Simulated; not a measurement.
# Calculated records

Sr2C (built on the sites of a database entry of Be2C): phonons and vibrational spectra. The structure is cubic, space group Fm-3m (No. 225). Conventional cell: a = 6.616 Å, b = 6.616 Å, c = 6.616 Å, α = 90.00°, β = 90.00°, γ = 90.00°. Nearest to Sr lie 4 C at 2.86 Å. C has 8 Sr at 2.86 Å nearest. Farther neighbours are not listed. The calculation used DFT PBEsol, scalar-relativistic, plane waves, PAW, with cutoff 420 eV, 10×10×10 k-mesh, 2×2×2 q-mesh, Methfessel-Paxton occupations, smearing width 0.15 eV in one of its runs. The space group after relaxation (within 0.01 Å) is Fm-3m, the volume per atom is 24.1 Å³ and the electronic character is no gap on this mesh. The highest optical mode at the zone centre (no LO-TO term) is 198 cm⁻¹, the lowest optical zone-centre mode is 128 cm⁻¹ and the lowest mode on the q mesh (acoustic modes at Γ apart) is -39.6 cm⁻¹. The highest frequency on the path or at a solved wavevector is 328 cm⁻¹. For “imaginary modes on the 2×2×2 q mesh” the answer is yes. It took 5 runs, 56 s in all on 4 threads of Arm Neoverse V2, shared host (the runs of this entry). Modes are clearly imaginary (beyond 10i cm⁻¹) at 1 of the 3 irreducible wavevectors, most at q = (0, -0.5, -0.5) (39.6i cm⁻¹), so this structure is not a minimum of the energy. The optical modes at Γ span 128 to 198 cm⁻¹. The structure was built from a prototype and need not be the compound's stable phase. The program's warnings: eigensolver not converged, phonon interpolation lacks quadrupole term and vibrations at or below zero. With no gap, or one that is small against the smearing, the frequencies hang on the k mesh and the smearing, most of all near Kohn anomalies. A phonon run warned that its eigensolver left some bands unconverged in a pass. The starting cell was built on a prototype and not taken from a measurement, so the phase need not exist. These are harmonic frequencies at zero temperature: anharmonic shifts, linewidths and thermal expansion are left out.

```xyz
3
Lattice="0.0000 3.3078 3.3078 3.3078 0.0000 3.3078 3.3078 3.3078 0.0000" Properties=species:S:1:pos:R:3 pbc="T T T"
Sr    1.6539    1.6539    1.6539
Sr    4.9616    4.9616    4.9616
C     0.0000    0.0000    0.0000
```

[Logs are printed without paths, hosts, clocks, repeated set-up lines and the standing remarks that a program may print on its own settings, such as how far it seeks lower states.]

[Hosts, paths, dates, database ids (printed as entryN), source tags and the programs' standing remarks are cut or masked in the printed files.]
